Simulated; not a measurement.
# BaS (001) on HfC(001): work function and capacitance, part 2 of 5

How does BaS (001) on HfC(001) act as a gate dielectric or work-function layer?

Plane-wave DFT, PBE-D3(BJ), built-in PAW.

So far, work function, upper face (eV): step 2 (the bare metal) 3.85.

### Step 3. Film on the metal, relaxed, 18 atoms, units 1

System of this step: 1 unit of BaS (001) on HfC(001). The cell holds 18 atoms: 8 Hf, 8 C, 1 Ba and 1 S. Its edges and angles: a = 4.518 Å, b = 4.518 Å, c = 28.049 Å, α = 90.0°, β = 90.0°, γ = 90.0°. Regions: metal, 16 atoms (8 Hf and 8 C); film, 2 atoms (1 Ba and 1 S). Vacuum lies along c.

The structure is relaxed first, because levels and dipoles at a surface follow the positions of the outer atoms.

input.yaml

```yaml
crystal:
  lattice:
    - [4.51841233, 0.0, 0.0]
    - [0.0, 4.51841233, 0.0]
    - [0.0, 0.0, 28.0494325039]
  atoms:
    - { symbol: Hf, position: [0.0, 0.5, 0.3208621065] }
    - { symbol: Hf, position: [0.5, 0.0, 0.3208621065] }
    - { symbol: C, position: [0.0, 0.0, 0.3208621065] }
    - { symbol: C, position: [0.5, 0.5, 0.3208621065] }
    - { symbol: Hf, position: [0.0, 0.0, 0.4053490506] }
    - { symbol: Hf, position: [0.5, 0.5, 0.4053490506] }
    - { symbol: C, position: [0.0, 0.5, 0.4053490506] }
    - { symbol: C, position: [0.5, 0.0, 0.4053490506] }
    - { symbol: Hf, position: [0.0, 0.5, 0.4898359946] }
    - { symbol: Hf, position: [0.5, 0.0, 0.4898359946] }
    - { symbol: C, position: [0.0, 0.0, 0.4898359946] }
    - { symbol: C, position: [0.5, 0.5, 0.4898359946] }
    - { symbol: Hf, position: [0.0, 0.0, 0.5743229387] }
    - { symbol: Hf, position: [0.5, 0.5, 0.5743229387] }
    - { symbol: C, position: [0.0, 0.5, 0.5743229387] }
    - { symbol: C, position: [0.5, 0.0, 0.5743229387] }
    - { symbol: Ba, position: [0.5, 0.5, 0.6791378935] }
    - { symbol: S, position: [0.0, 0.0, 0.6791378935] }
kpoints:
  mp_grid: { grid: [8, 8, 1] }
hamiltonian:
  xc: pbe
  dispersion: d3bj
scf:
  occupations: { method: fermi_dirac, width: 0.1 }
  convergence: { dr2_threshold: 1.0e-09 }
efield:
  axis: 3
  dipole_correction: true
  ramp_position: 0.97
  ramp_width: 0.06
relax:
  f_tol: 0.01
  max_steps: 90
  constraints: [{ sites: [0, 1, 2, 3, 4, 5, 6, 7] }]
output:
  write_potential: true
  write_density: true
  volumetric_format: npy
```

Started as:

```sh
> dft run input.yaml --threads 4 --pin off --max-ram 8192MiB --backend cpu --events-out ev --progress --plain --runs-dir out
```

Numbers of over 12 decimals in the logs are rounded to 6 here.

The program printed:

```text
[...]
Crystal: 18 atoms, lattice volume = 572.659 Å³
Basis set: ecut = 420 eV, 11221 PW (Γ), exchange–correlation on 64×64×384 points (8 copies of the dense FFT grid, shifted against one another)
Bands: 154, of which v1, the nominal top of the filled ones, is band 128 counted from 1 (127 counted from 0)
Symmetry: 8 space group operations
[...]
k-points: 15 of 64
[...]
SCF iter   1: F=—  HF=-134648.153916 eV  |F-HF|=—  |Δ(HF+E_count)|=         —  Δρ=2.49e-3  dr2=2.86e-1  ethr=1.77e-3  p=0.100 e·Å  D=3.15e-2 V/Å  ΔV_dip=-0.88 eV  dr2_dipole=8.82e-2  V_vac-E_F(+/−)=2.84/3.73 eV  ⟨swp⟩=9.0  Hψ=10551  notcnv=0  defer=31
[...]
SCF iter  10: F=-134648.155320 eV  HF=-134648.155320 eV  |F-HF|=1.22e-9  |Δ(HF+E_count)|=   7.25e-9  Δρ=2.04e-7  dr2=1.63e-10  ethr=1.00e-12  p=0.068 e·Å  D=2.14e-2 V/Å  ΔV_dip=-0.60 eV  dr2_dipole=9.67e-12  V_vac-E_F(+/−)=2.86/3.46 eV  ⟨swp⟩=10.4  Hψ=17878  notcnv=0
SCF 1 converged in 10 iterations: F = -134648.155320 eV  dr2 = 1.63e-10
[...]
relax step   1: F+E_penalty+E_count = -134648.15531970 eV  Δ(F+E_penalty+E_count) = +0.000e0 eV  max|allowed force component| = 4.246e0 eV/Å  Δτ_max = 0.0000 Å  (10 SCF iters, accepted)
[...]
SCF iter  10: F=-134648.699942 eV  HF=-134648.699942 eV  |F-HF|=8.44e-10  |Δ(HF+E_count)|=   1.82e-8  Δρ=2.59e-7  dr2=3.39e-10  ethr=1.00e-12  p=0.078 e·Å  D=2.45e-2 V/Å  ΔV_dip=-0.69 eV  dr2_dipole=7.11e-11  V_vac-E_F(+/−)=2.78/3.47 eV  ⟨swp⟩=10.0  Hψ=17880  notcnv=0
SCF 2 converged in 10 iterations: F = -134648.699942 eV  dr2 = 3.39e-10
[...]
relax step   2: F+E_penalty+E_count = -134648.69994186 eV  Δ(F+E_penalty+E_count) = -5.446e-1 eV  max|allowed force component| = 7.372e-1 eV/Å  Δτ_max = 0.1949 Å  (10 SCF iters, accepted)
SCF iter   1: F=—  HF=-134648.820813 eV  |F-HF|=—  |Δ(HF+E_count)|=         —  Δρ=4.63e-3  dr2=3.29e-1  ethr=5.78e-4  p=0.078 e·Å  D=2.45e-2 V/Å  ΔV_dip=-0.69 eV  dr2_dipole=3.24e-2  V_vac-E_F(+/−)=2.79/3.48 eV  ⟨swp⟩=4.6  Hψ=5268  notcnv=0  defer=174
[...]
SCF iter  10: F=-134648.773603 eV  HF=-134648.773603 eV  |F-HF|=6.11e-10  |Δ(HF+E_count)|=   8.24e-9  Δρ=2.48e-7  dr2=3.49e-10  ethr=1.00e-12  p=0.080 e·Å  D=2.54e-2 V/Å  ΔV_dip=-0.71 eV  dr2_dipole=3.60e-11  V_vac-E_F(+/−)=2.77/3.48 eV  ⟨swp⟩=9.4  Hψ=17555  notcnv=0
SCF 3 converged in 10 iterations: F = -134648.773603 eV  dr2 = 3.49e-10
relax step   3: F+E_penalty+E_count = -134648.77360252 eV  Δ(F+E_penalty+E_count) = -7.366e-2 eV  max|allowed force component| = 1.913e-1 eV/Å  Δτ_max = 0.0934 Å  (10 SCF iters, accepted)
[...]
relax step   4: F+E_penalty+E_count = -134648.77987046 eV  Δ(F+E_penalty+E_count) = -6.268e-3 eV  max|allowed force component| = 1.329e-1 eV/Å  Δτ_max = 0.0628 Å  (9 SCF iters, accepted)
[...]
relax step   5: F+E_penalty+E_count = -134648.78399960 eV  Δ(F+E_penalty+E_count) = -4.129e-3 eV  max|allowed force component| = 5.927e-2 eV/Å  Δτ_max = 0.0291 Å  (8 SCF iters, accepted)
[...]
relax step   6: F+E_penalty+E_count = -134648.78428985 eV  Δ(F+E_penalty+E_count) = -2.902e-4 eV  max|allowed force component| = 1.782e-2 eV/Å  Δτ_max = 0.0079 Å  (8 SCF iters, accepted)
SCF iter   1: F=—  HF=-134648.783509 eV  |F-HF|=—  |Δ(HF+E_count)|=         —  Δρ=6.68e-5  dr2=9.33e-5  ethr=1.78e-7  p=0.098 e·Å  D=3.11e-2 V/Å  ΔV_dip=-0.87 eV  dr2_dipole=2.41e-5  V_vac-E_F(+/−)=2.61/3.48 eV  ⟨swp⟩=2.1  Hψ=3270  notcnv=0  defer=173
[...]
SCF iter   6: F=-134648.784313 eV  HF=-134648.784313 eV  |F-HF|=1.02e-9  |Δ(HF+E_count)|=   4.86e-9  Δρ=3.13e-7  dr2=7.56e-10  ethr=1.00e-12  p=0.098 e·Å  D=3.09e-2 V/Å  ΔV_dip=-0.87 eV  dr2_dipole=1.65e-12  V_vac-E_F(+/−)=2.62/3.48 eV  ⟨swp⟩=8.4  Hψ=19239  notcnv=0
SCF 7 converged in 6 iterations: F = -134648.784313 eV  dr2 = 7.56e-10
relax step   7: F+E_penalty+E_count = -134648.78431302 eV  Δ(F+E_penalty+E_count) = -2.318e-5 eV  max|allowed force component| = 1.338e-3 eV/Å  Δτ_max = 0.0018 Å  (6 SCF iters, accepted)
NSCF: frozen V_eff on 15 k-points
[...]
SCF converged after 6 iterations
Free energy (F): -134648.784313 eV
[...]
Internal energy: -134648.682362 eV  (E = F + TS)
E sigma→0 (E₀):  -134648.733338 eV
Entropy (-TS):   -0.101951 eV (-5.664 meV/atom)
Fermi energy:    6.286083 eV
Dipole field:    D = 0.030866 V/Å  (p = 0.097683 e·Å, saw-weighted, corrected)
Work function:   Φ+ = 2.6173 eV   Φ− = 3.4831 eV
[...]
--- Forces (eV/Å), atoms counted from 1 ---
  atom   1  Hf     0.00000000     0.00000000     1.45315515
  atom   2  Hf     0.00000000     0.00000000     1.45315515
  atom   3  C      0.00000000     0.00000000    -0.70091478
  atom   4  C      0.00000000     0.00000000    -0.49910581
  atom   5  Hf    -0.00000000     0.00000000     0.18663588
  atom   6  Hf     0.00000000     0.00000000    -0.53901359
  atom   7  C      0.00000000     0.00000000    -0.67721716
  atom   8  C      0.00000000     0.00000000    -0.67721716
  atom   9  Hf     0.00000000     0.00000000     0.00031213
  atom  10  Hf     0.00000000     0.00000000     0.00031213
  atom  11  C      0.00000000     0.00000000    -0.00028887
  atom  12  C     -0.00000000     0.00000000    -0.00092724
  atom  13  Hf    -0.00000000     0.00000000     0.00115073
  atom  14  Hf     0.00000000     0.00000000     0.00024744
  atom  15  C      0.00000000     0.00000000    -0.00067908
  atom  16  C      0.00000000     0.00000000    -0.00067908
  atom  17  Ba    -0.00000000     0.00000000     0.00133822
  atom  18  S      0.00000000     0.00000000    -0.00025892
  max |Σ_I F_I| component: 5.13e-6 eV/Å
--- Band table (eV; the first three rows and the last of 15) ---
  k-point 0: bands = [... 124 lower, 6.2026, 6.2026, 6.2123, 6.3025, 6.3025, 6.7865, 6.7865, 7.0117, ... 22 higher]
  k-point 1: bands = [... 124 lower, 5.8687, 5.9318, 6.2707, 6.4048, 6.4952, 6.5774, 6.7286, 7.0218, ... 22 higher]
  k-point 2: bands = [... 124 lower, 5.2516, 5.3869, 5.6074, 5.8107, 6.1786, 7.4030, 7.6706, 7.7082, ... 22 higher]
  k-point 14: bands = [... 124 lower, 3.7712, 4.0568, 4.7438, 4.7438, 7.7202, 8.7462, 8.7462, 8.8538, ... 22 higher]
--- Relaxed structure (7 steps of the walk, 7 accepted, 0 SCFs on fresh bases) ---
  F+E_penalty+E_count = -134648.78431302 eV   max|allowed force component| = 1.338e-3 eV/Å
  atoms:
    - { symbol: Hf, position: [0.0, 0.500000, 0.320862] }
    - { symbol: Hf, position: [0.500000, 0.0, 0.320862] }
    - { symbol: C, position: [0.0, 0.0, 0.320862] }
    - { symbol: C, position: [0.500000, 0.500000, 0.320862] }
    - { symbol: Hf, position: [0.0, 0.0, 0.405349] }
    - { symbol: Hf, position: [0.500000, 0.500000, 0.405349] }
    - { symbol: C, position: [0.0, 0.500000, 0.405349] }
    - { symbol: C, position: [0.500000, 0.0, 0.405349] }
    - { symbol: Hf, position: [0, 0.500000, 0.487602] }
    - { symbol: Hf, position: [0.500000, 0.0, 0.487602] }
    - { symbol: C, position: [0, 0.0, 0.487889] }
    - { symbol: C, position: [0.500000, 0.500000, 0.488091] }
    - { symbol: Hf, position: [0, 0.0, 0.577853] }
    - { symbol: Hf, position: [0.500000, 0.500000, 0.564601] }
    - { symbol: C, position: [0, 0.500000, 0.573464] }
    - { symbol: C, position: [0.500000, 0.0, 0.573464] }
    - { symbol: Ba, position: [0.500000, 0.500000, 0.676544] }
    - { symbol: S, position: [0, 0.0, 0.677152] }
```

Elapsed: 9.2 min, on 4 threads of Arm Neoverse N1, shared host; peak memory 2.4 GiB; 37 min of CPU time.

The steps of the relaxation:

```tsv
step	energy less that of the first step (eV)	largest force component (eV/Å)
1	0.0000	4.2463
2	-0.5446	0.7372
3	-0.6183	0.1913
4	-0.6246	0.1329
5	-0.6287	0.0593
6	-0.6290	0.0178
7	-0.6290	0.0013
```

Forces are held to the 8 operations that the run works with; a distortion that breaks them can't arise in this run.

The atoms that moved most (Å):

```tsv
atom	dx	dy	dz	length
Hf14	0.000	0.000	-0.273	0.273
Hf13	0.000	0.000	0.099	0.099
Ba17	0.000	0.000	-0.073	0.073
Hf10	0.000	0.000	-0.063	0.063
Hf9	0.000	0.000	-0.063	0.063
S18	0.000	0.000	-0.056	0.056
C11	0.000	0.000	-0.055	0.055
C12	0.000	0.000	-0.049	0.049
```

This step gave:

```yaml
energy_at_zero_smearing: -134648.7333 eV
work_function_upper_face: 2.617 eV
work_function_lower_face: 3.483 eV
dipole_along_the_normal: 0.09768 e·Å
step_between_the_vacuum_levels: -0.8658 eV
```

Running mean over 2.37 and then 3.195 Å of the planar mean; the ramp of the sawtooth is left out. Table of electron's electrostatic potential energy less the Fermi level by z:

```tsv
z (Å)	electron's electrostatic potential energy less the Fermi level (eV)
4	3.48
5	3.43
6	2.85
7	0.157
8	-3.62
9	-7.14
10	-8.82
11	-9.10
12	-9.23
13	-9.28
14	-9.17
15	-8.87
16	-7.63
17	-6.01
18	-4.90
19	-3.62
20	-1.93
21	0.467
22	2.20
23	2.58
24	2.61
```

The relaxation took 7 steps and lowered the energy by 0.63 eV; the largest force on the free atoms ends at 0.0013 eV/Å.

The work function is now 2.62 eV, -1.23 eV from the bare metal.

### Step 4. Atoms held, 18 atoms, units 1, field 0.1 V/Å

A sawtooth potential applies the field, turning back in the middle of the vacuum. With the dipole correction the typed value is the field outside the slab. The induced dipole is small, so the SCF threshold is tight.

input.yaml

```yaml
crystal:
  lattice:
    - [4.51841233, 0.0, 0.0]
    - [0.0, 4.51841233, 0.0]
    - [0.0, 0.0, 28.0494325039]
  atoms:
    - { symbol: Hf, position: [0.0, 0.5, 0.3208621065] }
    - { symbol: Hf, position: [0.5, 0.0, 0.3208621065] }
    - { symbol: C, position: [0.0, 0.0, 0.3208621065] }
    - { symbol: C, position: [0.5, 0.5, 0.3208621065] }
    - { symbol: Hf, position: [0.0, 0.0, 0.4053490506] }
    - { symbol: Hf, position: [0.5, 0.5, 0.4053490506] }
    - { symbol: C, position: [0.0, 0.5, 0.4053490506] }
    - { symbol: C, position: [0.5, 0.0, 0.4053490506] }
    - { symbol: Hf, position: [0.0, 0.5, 0.4876016288] }
    - { symbol: Hf, position: [0.5, 0.0, 0.4876016288] }
    - { symbol: C, position: [0.0, 0.0, 0.4878892688] }
    - { symbol: C, position: [0.5, 0.5, 0.488091252] }
    - { symbol: Hf, position: [0.0, 0.0, 0.5778530852] }
    - { symbol: Hf, position: [0.5, 0.5, 0.5646008593] }
    - { symbol: C, position: [0.0, 0.5, 0.573463614] }
    - { symbol: C, position: [0.5, 0.0, 0.573463614] }
    - { symbol: Ba, position: [0.5, 0.5, 0.6765443526] }
    - { symbol: S, position: [0.0, 0.0, 0.6771522747] }
kpoints:
  mp_grid: { grid: [8, 8, 1] }
hamiltonian:
  xc: pbe
  dispersion: d3bj
scf:
  occupations: { method: fermi_dirac, width: 0.1 }
  convergence: { dr2_threshold: 1.0e-10 }
efield:
  axis: 3
  dipole_correction: true
  ramp_position: 0.97
  ramp_width: 0.06
  amplitude: 0.1
output:
  write_potential: true
  write_density: true
  volumetric_format: npy
```

The program printed:

```text
[...]
Crystal: 18 atoms, lattice volume = 572.659 Å³
Basis set: ecut = 420 eV, 11221 PW (Γ)
Bands: 154, of which v1, the nominal top of the filled ones, is band 128 counted from 1 (127 counted from 0)
Symmetry: 8 space group operations
[...]
k-points: 15 of 64
[...]
SCF iter   1: F=—  HF=-134669.505068 eV  |F-HF|=—  |Δ(HF+E_count)|=         —  Δρ=9.22e-2  dr2=9.19e1  ethr=3.10e-3  p=0.153 e·Å  D=4.84e-2 V/Å  ΔV_dip=-1.36 eV  dr2_dipole=1.26e0  V_vac-E_F(+/−)=9.78/8.56 eV  ⟨swp⟩=8.2  Hψ=10317  notcnv=0  defer=59
[...]
SCF iter  17: F=-134648.801352 eV  HF=-134648.801352 eV  |F-HF|=2.04e-10  |Δ(HF+E_count)|=   2.01e-9  Δρ=1.11e-7  dr2=6.76e-11  ethr=1.00e-12  p=0.242 e·Å  D=7.64e-2 V/Å  ΔV_dip=-2.14 eV  dr2_dipole=3.97e-12  V_vac-E_F(+/−)=3.27/2.84 eV  ⟨swp⟩=19.9  Hψ=15812  notcnv=0
SCF 1 converged in 17 iterations: F = -134648.801352 eV  dr2 = 6.76e-11
[...]
SCF converged after 17 iterations
Free energy (F): -134648.801352 eV
[...]
Internal energy: -134648.699829 eV  (E = F + TS)
E sigma→0 (E₀):  -134648.750591 eV
Entropy (-TS):   -0.101523 eV (-5.640 meV/atom)
Fermi energy:    6.264242 eV
Dipole field:    D = 0.076418 V/Å  (p = 0.241842 e·Å, saw-weighted, corrected)
Work function:   not extracted (applied field tilts the vacuum); planar V_es + V_field profile in the machine report
[...]
--- Band table (eV; the first three rows and the last of 15) ---
  k-point 0: bands = [... 124 lower, 6.1805, 6.1805, 6.1915, 6.2826, 6.2826, 6.7651, 6.7651, 6.9910, ... 22 higher]
  k-point 1: bands = [... 124 lower, 5.8494, 5.9044, 6.2463, 6.3846, 6.4775, 6.5549, 6.7076, 7.0001, ... 22 higher]
  k-point 2: bands = [... 124 lower, 5.2299, 5.3726, 5.5907, 5.7854, 6.1570, 7.3889, 7.6478, 7.6871, ... 22 higher]
  k-point 14: bands = [... 124 lower, 3.7545, 4.0779, 4.7611, 4.7611, 7.7269, 8.7709, 8.7709, 8.8045, ... 22 higher]
```

Run time: 3.4 min. Hardware: 4 threads; peak memory 2.8 GiB.

Reading the cycles: dr2 is the Hartree energy of the density residual (eV), the measure of convergence; HF is the Harris–Foulkes estimate of the energy, which meets the free energy F at convergence.

This step gave:

```yaml
energy_at_zero_smearing: -134648.7506 eV
dipole_along_the_normal: 0.2418 e·Å
```

The dipole is 0.242 e·Å.

### Step 5. Atoms held, 18 atoms, units 1, field -0.1 V/Å

input.yaml: that of step 4 with these lines changed.

```diff
@@ -37,3 +37,3 @@
   ramp_width: 0.06
-  amplitude: 0.1
+  amplitude: -0.1
 output:
```

The program printed:

```text
[...]
Crystal: 18 atoms, lattice volume = 572.659 Å³
Basis set: ecut = 420 eV, 11221 PW (Γ)
Bands: 154, of which v1, the nominal top of the filled ones, is band 128 counted from 1 (127 counted from 0)
Symmetry: 8 space group operations
[...]
k-points: 15 of 64
[...]
SCF iter   1: F=—  HF=-134669.517098 eV  |F-HF|=—  |Δ(HF+E_count)|=         —  Δρ=9.22e-2  dr2=9.20e1  ethr=3.10e-3  p=-0.153 e·Å  D=-4.84e-2 V/Å  ΔV_dip=1.36 eV  dr2_dipole=1.45e0  V_vac-E_F(+/−)=8.57/9.80 eV  ⟨swp⟩=8.1  Hψ=10209  notcnv=0  defer=64
[...]
SCF iter  17: F=-134648.781824 eV  HF=-134648.781824 eV  |F-HF|=2.04e-10  |Δ(HF+E_count)|=   1.51e-9  Δρ=6.69e-8  dr2=4.75e-11  ethr=1.00e-12  p=-0.047 e·Å  D=-1.48e-2 V/Å  ΔV_dip=0.41 eV  dr2_dipole=1.17e-12  V_vac-E_F(+/−)=1.91/4.09 eV  ⟨swp⟩=21.3  Hψ=15626  notcnv=0
SCF 1 converged in 17 iterations: F = -134648.781824 eV  dr2 = 4.75e-11
[...]
SCF converged after 17 iterations
Free energy (F): -134648.781824 eV
[...]
Internal energy: -134648.679438 eV  (E = F + TS)
E sigma→0 (E₀):  -134648.730631 eV
Entropy (-TS):   -0.102386 eV (-5.688 meV/atom)
Fermi energy:    6.305704 eV
Dipole field:    D = -0.014770 V/Å  (p = -0.046743 e·Å, saw-weighted, corrected)
Work function:   not extracted (applied field tilts the vacuum); planar V_es + V_field profile in the machine report
[...]
--- Band table (eV; the first three rows and the last of 15) ---
  k-point 0: bands = [... 124 lower, 6.2223, 6.2223, 6.2310, 6.3203, 6.3203, 6.8057, 6.8057, 7.0301, ... 22 higher]
  k-point 1: bands = [... 124 lower, 5.8858, 5.9570, 6.2926, 6.4228, 6.5108, 6.5976, 6.7474, 7.0412, ... 22 higher]
  k-point 2: bands = [... 124 lower, 5.2711, 5.3995, 5.6220, 5.8337, 6.1981, 7.4117, 7.6912, 7.7269, ... 22 higher]
  k-point 14: bands = [... 124 lower, 3.7858, 4.0342, 4.7249, 4.7249, 7.7113, 8.7107, 8.7107, 8.9093, ... 22 higher]
```

Wall time 3.5 min (4 threads); peak memory 2.7 GiB; 14 min of CPU time.

Numbers from this step:

```yaml
energy_at_zero_smearing: -134648.7306 eV
dipole_along_the_normal: -0.04674 e·Å
```

The dipole is -0.0467 e·Å.

(Part 2 of 5 ends here.)

[Logs are printed without paths, hosts, clocks, repeated set-up lines and the standing remarks that a program may print on its own settings, such as how far it seeks lower states.]

[Hosts, paths, dates, database ids (printed as entryN), source tags and the programs' standing remarks are cut or masked in the printed files.]

[Maps of the electrostatic potential energy from the program leave out the sawtooth potential of an applied field or a dipole correction, so their vacuum need not be flat; planar profiles and work functions include it.]
